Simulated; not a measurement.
# CdSe/CdS: band offsets and transmission through a thin layer, part 3 of 5

Wanted: offsets, T(E) and decay with thickness for CdSe/CdS. The lead is CdSe zinc blende(001) and the layer set into it CdS zinc blende(001), on a common net of side 4.384 Å (+0.0 % and +4.4 % against typed lattice constants near PBE's). Layer spacings come from each crystal relaxed along the normal on that net, and the joins take bond lengths estimated from both crystals. The first steps treat the bulk crystals alone. A measured valence offset exists (0.42 eV, CdSe higher) and is compared at the end.

PBE DFT, plane waves, PAW files (the session's first sound run).

So far, slowest decay in the lead, at its filling level (Å⁻¹): step 6 (transmission through the layer, stack CdSe 12 / CdS 2 …) 0.0408.

### Step 7. Transmission through the layer, stack CdSe 12 / CdS 4, barrier thickness 5.47 Å

Level of this step: PBE DFT, plane waves, PAW files; ballistic transmission by layer matching, the first crystal as both leads.

System of this step: CdSe (12) / CdS (4). The cell holds 16 atoms: 8 Cd, 6 Se and 2 S. Its edges and angles: a = 4.384 Å, b = 4.384 Å, c = 24.082 Å, α = 90.0°, β = 90.0°, γ = 90.0°. Regions: 0: CdSe, 12 atoms (6 Cd and 6 Se); 1: CdS, 4 atoms (2 Cd and 2 S). The structure's axis is c.

A thicker layer on the same net, with the same lead.

input.yaml reads:

```yaml
crystal:
  lattice:
    - [4.384, 0.0, 0.0]
    - [0.0, 4.384, 0.0]
    - [0.0, 0.0, 24.0819247319]
  atoms:
    - { symbol: Cd, position: [0.0, 0.0, 0.0] }
    - { symbol: Se, position: [0.5, 0.0, 0.0642524793] }
    - { symbol: Cd, position: [0.5, 0.5, 0.1285049586] }
    - { symbol: Se, position: [0.0, 0.5, 0.1927574378] }
    - { symbol: Cd, position: [0.0, 0.0, 0.2570099171] }
    - { symbol: Se, position: [0.5, 0.0, 0.3212623964] }
    - { symbol: Cd, position: [0.5, 0.5, 0.3855148757] }
    - { symbol: Se, position: [0.0, 0.5, 0.4497673549] }
    - { symbol: Cd, position: [0.0, 0.0, 0.5140198342] }
    - { symbol: Se, position: [0.5, 0.0, 0.5782723135] }
    - { symbol: Cd, position: [0.5, 0.5, 0.6425247928] }
    - { symbol: Se, position: [0.0, 0.5, 0.7067772721] }
    - { symbol: Cd, position: [0.0, 0.0, 0.7730620218] }
    - { symbol: S, position: [0.5, 0.0, 0.8303602869] }
    - { symbol: Cd, position: [0.5, 0.5, 0.8876585521] }
    - { symbol: S, position: [0.0, 0.5, 0.9449568172] }
kpoints:
  mp_grid: { grid: [6, 6, 1] }
scf:
  occupations: { method: fermi_dirac, width: 0.02585 }
  max_iter: 120
hamiltonian:
  xc: pbe
output:
  eigenvalues: true
  transmission:
    leads: [[5, 7]]
    kpoints: [[0.0, 0.0]]
    e_range: [-1.75, 2.25]
    de: 0.05
  write_potential: true
  write_density: true
  volumetric_format: npy
  elf: true
```

Command:

```
$ dft run input.yaml --threads 4 --pin off --max-ram 10240MiB --backend cpu --events-out ev --progress --plain --runs-dir out
```

Numbers of over 12 decimals in the logs are rounded to 6 here.

Output:

```text
[...]
Crystal: 16 atoms, lattice volume = 462.841 Å³
Basis set: ecut = 420 eV, 9137 PW (Γ)
Bands: 161, of which v1, the nominal top of the filled ones, is band 134 counted from 1 (133 counted from 0)
Symmetry: 4 space group operations
[...]
k-points: 16 of 36
[...]
SCF iter   1: F=—  HF=-100664.340231 eV  |F-HF|=—  |Δ(HF+E_count)|=         —  Δρ=1.00e-3  dr2=1.20e-2  ethr=1.77e-3  ⟨swp⟩=5.9  Hψ=8992  notcnv=0  defer=20
[...]
SCF iter   7: F=-100664.343499 eV  HF=-100664.343499 eV  |F-HF|=5.77e-8  |Δ(HF+E_count)|=   1.05e-6  Δρ=3.92e-6  dr2=8.83e-8  ethr=3.73e-11  ⟨swp⟩=8.4  Hψ=10266  notcnv=0
SCF 1 converged in 7 iterations: F = -100664.343499 eV  dr2 = 8.83e-8
[...]
transmission: 4 of 30 steps passed
transmission: 12 of 30 steps passed
[...]
transmission: 30 of 30 steps passed
SCF converged after 7 iterations
Free energy (F): -100664.343499 eV
[...]
Internal energy: -100664.343498 eV  (E = F + TS)
E sigma→0 (E₀):  -100664.343498 eV
Entropy (-TS):   -0.000001 eV (-0.000 meV/atom)
Fermi energy:    6.872969 eV
[...]
--- Band table (eV; the first three rows and the last of 16) ---
  k-point 0: bands = [... 130 lower, 6.3240, 6.5738, 6.5758, 6.5780, 7.1390, 8.4325, 8.4661, 9.7319, ... 23 higher]
  k-point 1: bands = [... 130 lower, 6.2956, 6.3233, 6.3740, 6.5089, 8.2274, 8.6361, 8.6877, 9.7061, ... 23 higher]
  k-point 2: bands = [... 130 lower, 6.0236, 6.0494, 6.1883, 6.2971, 8.9620, 9.0632, 9.2609, 9.2760, ... 23 higher]
  k-point 15: bands = [... 130 lower, 4.9364, 4.9422, 4.9523, 4.9548, 9.8973, 9.9013, 10.4154, 10.4156, ... 23 higher]
--- Transmission ---
  basis      : 177 plane waves across, 30 finite elements along
  points     : 1, as listed
[...]
channels       : 0.000000e0 a spin
[...]
slowest decay  : 0.0408 /Å at (0.0000, 0.0000)
  junction   : crystal 0 to crystal 0, 9.21 to 30.20 Å
    transmission   : 0.000000e0 a spin
[...]
```

Run time: 52 s. Hardware: 4 threads of Arm Neoverse V1, shared host; peak memory 2.1 GiB; 3.4 min of CPU time.

Numbers from this step:

| Item | Value |
| --- | --- |
| free energy | -100664.3435 eV |
| Fermi energy | 6.873 eV |
| potential step in the lower lead | 6.4 meV |

One spin. The transmission, mean over the listed wavevectors by energy, zero at the Fermi level:

```
energy (eV)  transmission, mean over the listed wavevectors
      -1.75                                            2.95
      -1.60                                            2.87
      -1.45                                            2.57
      -1.35                                            2.38
      -1.20                                            2.15
      -1.05                                            1.97
      -0.90                                            1.81
      -0.80                                            1.72
      -0.65                                            1.58
      -0.50                                            1.43
      -0.35                                            1.18
      -0.25                                           0.630
      -0.10                                               0
       0.00                                               0
       0.05                                               0
       0.20                                               0
       0.30                                           0.984
       0.45                                           0.987
       0.60                                           0.988
       0.75                                           0.988
       0.85                                           0.989
       1.00                                           0.990
       1.15                                           0.991
       1.30                                           0.993
       1.40                                           0.994
       1.55                                           0.995
       1.70                                           0.996
       1.85                                           0.997
       1.95                                           0.998
       2.10                                           0.998
       2.25                                           0.999
```

Electrostatic potential energy in the ca plane at fractional y = 0.000, with atoms of Cd and Se and S within 0.2 Å of it. With pseudopotentials it is smooth inside the atoms' cores, unlike the true potential.

Ten even steps from '0' (-23 eV) to '9' (12 eV), each cell a mean:
```
99999999862001379999999999620013799999998620
99999999974213689999999999742225899999999742
89999999987656787899999999876567889999999876
46899999999888743479999999998886446899999998
43799999999998435438999999999972001699999999
63699999999997357637999999999960000499999999
53799999999997356537999999999971000599999999
35899999999998533358999999999985114899999999
68999999998777766689999999987777778999999987
99999999986434788999999999864347899999999863
99999999973101489999999999731014899999998631
99999999862000379999999998620003799999998510
```
Columns run along c (16.0 Å, from fractional 0.34 to 1.00 of the cell; values clipped at the 3rd and 97th percentile), rows up along a (4.4 Å). Atoms in or near the plane, at fractional coordinates: Cd at (0.51, 0.00), Se at (0.58, 0.50), Cd at (0.77, 0.00), S at (0.83, 0.50).

Valence density in the ca plane at fractional y = 0.000, with atoms of Cd and Se and S within 0.2 Å of it. It is the smooth field of the valence electrons, not physical close to the nuclei.

Values in e/Å³, 7 rows by 16 columns, each cell a mean:
```
 7  0  0  0  0  2  9  0  0  0  0  1 10  1  0  0
 1  0  0  0  0  0  1  0  0  0  0  0  1  0  0  0
 0  6  1  0  0  0  0  4  2  0  0  0  0  2  4  0
 0 18  2  0  0  0  0 14  6  0  0  0  0  7 13  0
 0  2  0  0  0  0  0  2  1  0  0  0  0  1  2  0
 1  0  0  0  0  0  2  0  0  0  0  0  2  0  0  0
11  0  0  0  0  3 14  1  0  0  0  1 15  2  0  0
```
Columns run along c (16.0 Å, from fractional 0.00 to 0.66 of the cell), rows up along a (4.4 Å). Atoms in or near the plane, at fractional coordinates: Cd at (0.00, 0.00), Se at (0.06, 0.50), Cd at (0.26, 0.00), Se at (0.32, 0.50), Cd at (0.51, 0.00), Se at (0.58, 0.50).

ELF in the ca plane at fractional y = 0.000, with atoms of Cd and Se and S within 0.2 Å of it. It is the smooth field of the valence electrons, not physical close to the nuclei.

Ten even steps from '0' (0.01) to '9' (0.87), each cell a mean:
```
10000000124786311100000001247863110000001247
43100000123454224431000001134542233100001234
76410000012222368764100000122223676520000122
88741000001124898886310000011258998751000011
78852000000148975788510000002599768973000001
38862000000258841488620000003798107984000002
58862000000258863588520000002699437973000002
88751000001136888887410000011379989862000011
87520000011222588875200000111236888630000112
64200000112332246642000001123322454310000123
21000000124675312210000001246753111000001246
00000000125897411000000001258974110000001258
```
Columns run along c (16.0 Å, from fractional 0.34 to 1.00 of the cell), rows up along a (4.4 Å). Atoms in or near the plane, at fractional coordinates: Cd at (0.51, 0.00), Se at (0.58, 0.50), Cd at (0.77, 0.00), S at (0.83, 0.50).

At the listed wavevectors the lead's channels close after -0.25 eV and open again at +0.30 eV (grid energies). At +0.50 eV, 0.2 eV over the upper of these grid energies, the mean transmission is 0.99, and at -0.45 eV it is 1.4. In the worse lead the potential repeats within 6.4 meV, which the program lets pass.

### Step 8. Transmission through the layer, stack CdSe 12 / CdS 6, barrier thickness 8.22 Å

System of this step: CdSe (12) / CdS (6). The cell holds 18 atoms: 9 Cd, 6 Se and 3 S. Its edges and angles: a = 4.384 Å, b = 4.384 Å, c = 27.020 Å, α = 85.3°, β = 85.3°, γ = 90.0°. Regions: 0: CdSe, 12 atoms (6 Cd and 6 Se); 1: CdS, 6 atoms (3 Cd and 3 S). The structure's axis is c.

A thicker layer on the same net, with the same lead.

input.yaml reads:

```yaml
crystal:
  lattice:
    - [4.384, 0.0, 0.0]
    - [0.0, 4.384, 0.0]
    - [2.192, 2.192, 26.8416297491]
  atoms:
    - { symbol: Cd, position: [0.0, 0.0, 0.0] }
    - { symbol: Se, position: [0.4711767992, -0.0288232008, 0.0576464017] }
    - { symbol: Cd, position: [0.4423535983, 0.4423535983, 0.1152928033] }
    - { symbol: Se, position: [-0.0864696025, 0.4135303975, 0.172939205] }
    - { symbol: Cd, position: [-0.1152928033, -0.1152928033, 0.2305856067] }
    - { symbol: Se, position: [0.3558839958, -0.1441160042, 0.2882320083] }
    - { symbol: Cd, position: [0.327060795, 0.327060795, 0.34587841] }
    - { symbol: Se, position: [-0.2017624058, 0.2982375942, 0.4035248116] }
    - { symbol: Cd, position: [-0.2305856067, -0.2305856067, 0.4611712133] }
    - { symbol: Se, position: [0.2405911925, -0.2594088075, 0.518817615] }
    - { symbol: Cd, position: [0.2117679917, 0.2117679917, 0.5764640166] }
    - { symbol: Se, position: [-0.3170552092, 0.1829447908, 0.6341104183] }
    - { symbol: Cd, position: [-0.3467900719, -0.3467900719, 0.6935801438] }
    - { symbol: S, position: [0.1275063378, -0.3724936622, 0.7449873244] }
    - { symbol: Cd, position: [0.1018027475, 0.1018027475, 0.7963945051] }
    - { symbol: S, position: [-0.4239008428, 0.0760991572, 0.8478016857] }
    - { symbol: Cd, position: [-0.4496044331, -0.4496044331, 0.8992088663] }
    - { symbol: S, position: [0.0246919765, -0.4753080235, 0.9506160469] }
kpoints:
  mp_grid: { grid: [6, 6, 1] }
scf:
  occupations: { method: fermi_dirac, width: 0.02585 }
  max_iter: 120
hamiltonian:
  xc: pbe
output:
  eigenvalues: true
  transmission:
    leads: [[5, 7]]
    kpoints: [[0.0, 0.0]]
    e_range: [-1.75, 2.25]
    de: 0.05
  write_potential: true
  write_density: true
  volumetric_format: npy
```

Output:

```text
[...]
Crystal: 18 atoms, lattice volume = 515.882 Å³
Basis set: ecut = 420 eV, 10161 PW (Γ)
Bands: 177, of which v1, the nominal top of the filled ones, is band 147 counted from 1 (146 counted from 0)
Symmetry: 1 space group operations
k-points: 20 of 36 (time reversal used)
[...]
k-point 19: bands = [... 143 lower, 4.8928, 4.8966, 4.9159, 4.9244, 9.8590, 10.0082, 10.1033, 10.4042, ... 26 higher]
--- Transmission ---
  basis      : 177 plane waves across, 34 finite elements along
  points     : 1, as listed
[...]
channels       : 0.000000e0 a spin
[...]
slowest decay  : 0.0408 /Å at (0.0000, 0.0000)
  junction   : crystal 0 to crystal 0, 9.21 to 32.96 Å
    transmission   : 0.000000e0 a spin
[...]
[key lines of the parts left out:]
SCF converged after 7 iterations
Free energy (F): -109822.142896 eV
Fermi energy:    6.846631 eV
```

It took 73 s on 4 threads; peak memory 2.6 GiB.

At the listed wavevectors the lead's channels close after -0.25 eV and open again at +0.30 eV (grid energies). At +0.50 eV, 0.2 eV over the upper of these grid energies, the mean transmission is 0.97, and at -0.45 eV it is 0.99. In the worse lead the potential repeats within 6.3 meV, which the program lets pass.

### Step 9. Transmission through the layer, stack CdSe 12 / CdS 8, barrier thickness 10.98 Å

System of this step: CdSe (12) / CdS (8). The cell holds 20 atoms: 10 Cd, 6 Se and 4 S. Cell: a = 4.384 Å, b = 4.384 Å, c = 29.601 Å, α = 90.0°, β = 90.0°, γ = 90.0°. Regions: 0: CdSe, 12 atoms (6 Cd and 6 Se); 1: CdS, 8 atoms (4 Cd and 4 S). The structure's axis is c.

A thicker layer on the same net, with the same lead.

input.yaml, the sections that differ from step 8:

```yaml
crystal:
  lattice:
    - [4.384, 0.0, 0.0]
    - [0.0, 4.384, 0.0]
    - [0.0, 0.0, 29.6013347663]
  atoms:
    - { symbol: Cd, position: [0.0, 0.0, 0.0] }
    - { symbol: Se, position: [0.5, 0.0, 0.052272081] }
    - { symbol: Cd, position: [0.5, 0.5, 0.1045441621] }
    - { symbol: Se, position: [0.0, 0.5, 0.1568162431] }
    - { symbol: Cd, position: [0.0, 0.0, 0.2090883242] }
    - { symbol: Se, position: [0.5, 0.0, 0.2613604052] }
    - { symbol: Cd, position: [0.5, 0.5, 0.3136324862] }
    - { symbol: Se, position: [0.0, 0.5, 0.3659045673] }
    - { symbol: Cd, position: [0.0, 0.0, 0.4181766483] }
    - { symbol: Se, position: [0.5, 0.0, 0.4704487294] }
    - { symbol: Cd, position: [0.5, 0.5, 0.5227208104] }
    - { symbol: Se, position: [0.0, 0.5, 0.5749928915] }
    - { symbol: Cd, position: [0.0, 0.0, 0.6289183096] }
    - { symbol: S, position: [0.5, 0.0, 0.6755328463] }
    - { symbol: Cd, position: [0.5, 0.5, 0.7221473831] }
    - { symbol: S, position: [0.0, 0.5, 0.7687619199] }
    - { symbol: Cd, position: [0.0, 0.0, 0.8153764567] }
    - { symbol: S, position: [0.5, 0.0, 0.8619909935] }
    - { symbol: Cd, position: [0.5, 0.5, 0.9086055303] }
    - { symbol: S, position: [0.0, 0.5, 0.9552200671] }
# kpoints, scf, hamiltonian, output: as in step 8
```

Output:

```text
[...]
Crystal: 20 atoms, lattice volume = 568.922 Å³
Basis set: ecut = 420 eV, 11203 PW (Γ)
Bands: 192, of which v1, the nominal top of the filled ones, is band 160 counted from 1 (159 counted from 0)
Symmetry: 4 space group operations
[...]
k-points: 16 of 36
[...]
--- Transmission ---
  basis      : 177 plane waves across, 37 finite elements along
  points     : 1, as listed
[...]
crystal 0  : Se1Cd1, at the sites [5, 7], period 3.0946 Å, over 18.57 Å; its Hamiltonian steps by up to 2.3 meV
[...]
channels       : 0.000000e0 a spin
[...]
slowest decay  : 0.0408 /Å at (0.0000, 0.0000)
  junction   : crystal 0 to crystal 0, 9.36 to 35.87 Å
    transmission   : 0.000000e0 a spin
[...]
[key lines of the parts left out:]
SCF converged after 7 iterations
Free energy (F): -118979.942293 eV
Fermi energy:    6.826770 eV
```

The job ended after 73 s (4 threads; peak memory 2.8 GiB; 4.8 min of CPU time).

At the listed wavevectors the lead's channels close after -0.25 eV and open again at +0.30 eV (grid energies). At +0.50 eV, 0.2 eV over the upper of these grid energies, the mean transmission is 0.95, and at -0.45 eV it is 0.84. In the worse lead the potential repeats within 2.3 meV, which the program lets pass.

### Step 10. T(E) of the stack, stack CdSe 12 / CdS 10, barrier thickness 13.74 Å

System of this step: CdSe (12) / CdS (10). The cell holds 22 atoms: 11 Cd, 6 Se and 5 S. Cell: a = 4.384 Å, b = 4.384 Å, c = 32.509 Å, α = 86.1°, β = 86.1°, γ = 90.0°. Regions: 0: CdSe, 12 atoms (6 Cd and 6 Se); 1: CdS, 10 atoms (5 Cd and 5 S). The structure's axis is c.

A thicker layer on the same net, with the same lead.

input.yaml reads:

```yaml
crystal:
  lattice:
    - [4.384, 0.0, 0.0]
    - [0.0, 4.384, 0.0]
    - [2.192, 2.192, 32.3610397835]
  atoms:
    - { symbol: Cd, position: [0.0, 0.0, 0.0] }
    - { symbol: Se, position: [0.4760928051, -0.0239071949, 0.0478143898] }
    - { symbol: Cd, position: [0.4521856102, 0.4521856102, 0.0956287796] }
    - { symbol: Se, position: [-0.0717215847, 0.4282784153, 0.1434431693] }
    - { symbol: Cd, position: [-0.0956287796, -0.0956287796, 0.1912575591] }
    - { symbol: Se, position: [0.3804640256, -0.1195359744, 0.2390719489] }
    - { symbol: Cd, position: [0.3565568307, 0.3565568307, 0.2868863387] }
    - { symbol: Se, position: [-0.1673503642, 0.3326496358, 0.3347007284] }
    - { symbol: Cd, position: [-0.1912575591, -0.1912575591, 0.3825151182] }
    - { symbol: Se, position: [0.284835246, -0.215164754, 0.430329508] }
    - { symbol: Cd, position: [0.2609280511, 0.2609280511, 0.4781438978] }
    - { symbol: Se, position: [-0.2629791438, 0.2370208562, 0.5259582876] }
    - { symbol: Cd, position: [-0.28764251, -0.28764251, 0.5752850201] }
    - { symbol: S, position: [0.1910378334, -0.3089621666, 0.6179243332] }
    - { symbol: Cd, position: [0.1697181768, 0.1697181768, 0.6605636463] }
    - { symbol: S, position: [-0.3516014797, 0.1483985203, 0.7032029595] }
    - { symbol: Cd, position: [-0.3729211363, -0.3729211363, 0.7458422726] }
    - { symbol: S, position: [0.1057592071, -0.3942407929, 0.7884815857] }
    - { symbol: Cd, position: [0.0844395506, 0.0844395506, 0.8311208989] }
    - { symbol: S, position: [-0.436880106, 0.063119894, 0.873760212] }
    - { symbol: Cd, position: [-0.4581997626, -0.4581997626, 0.9163995251] }
    - { symbol: S, position: [0.0204805809, -0.4795194191, 0.9590388383] }
kpoints:
  mp_grid: { grid: [6, 6, 1] }
scf:
  occupations: { method: fermi_dirac, width: 0.02585 }
  max_iter: 120
hamiltonian:
  xc: pbe
output:
  eigenvalues: true
  dos: { projected: true, e_range: [-5, 7], de: 0.05 }
  transmission:
    leads: [[5, 7]]
    kpoints: [[0.0, 0.0]]
    e_range: [-1.75, 2.25]
    de: 0.05
  write_potential: true
  write_density: true
  volumetric_format: npy
checkpoint:
  write: b10.run
  compress: false
  write_wavefunctions: false
```

Output:

```text
[...]
Crystal: 22 atoms, lattice volume = 621.962 Å³
Basis set: ecut = 420 eV, 12269 PW (Γ)
Bands: 208, of which v1, the nominal top of the filled ones, is band 173 counted from 1 (172 counted from 0)
Symmetry: 1 space group operations
k-points: 20 of 36 (time reversal used)
[...]
k-point 19: bands = [... 169 lower, 4.8629, 4.8689, 4.8725, 4.8827, 9.8440, 9.9253, 10.0420, 10.2629, ... 31 higher]
--- Transmission ---
  basis      : 177 plane waves across, 41 finite elements along
  points     : 1, as listed
[...]
channels       : 0.000000e0 a spin
[...]
slowest decay  : 0.0408 /Å at (0.0000, 0.0000)
  junction   : crystal 0 to crystal 0, 9.21 to 38.47 Å
    transmission   : 0.000000e0 a spin
[...]
[key lines of the parts left out:]
SCF converged after 8 iterations
Free energy (F): -128137.741320 eV
Fermi energy:    6.810967 eV
```

Elapsed: 2.1 min, on 4 threads; peak memory 3.5 GiB.

One spin. The transmission, mean over the listed wavevectors by energy, zero at the Fermi level:

```
energy (eV)  transmission, mean over the listed wavevectors
     -1.600                                            2.11
     -1.450                                            2.97
     -1.400                                            2.96
     -1.200                                            2.11
     -1.000                                            2.60
     -0.950                                            2.95
     -0.800                                            1.28
     -0.600                                           0.858
     -0.400                                           0.678
     -0.200                                               0
      0.000                                               0
      0.200                                               0
      0.400                                           0.921
      0.600                                           0.951
      0.800                                           0.977
      1.000                                           0.993
      1.200                                           1.000
      1.400                                           1.000
      1.600                                           0.998
      1.800                                           0.997
      2.000                                           0.998
      2.200                                           0.999
```

At the listed wavevectors the lead's channels close after -0.25 eV and open again at +0.30 eV (grid energies). At +0.50 eV, 0.2 eV over the upper of these grid energies, the mean transmission is 0.94, and at -0.45 eV it is 0.73. In the worse lead the potential repeats within 6.2 meV, which the program lets pass.

(Part 3 of 5 ends here.)

[Logs are printed without paths, hosts, clocks, repeated set-up lines and the standing remarks that a program may print on its own settings, such as how far it seeks lower states.]

[Hosts, paths, dates, database ids (printed as entryN), source tags and the programs' standing remarks are cut or masked in the printed files.]
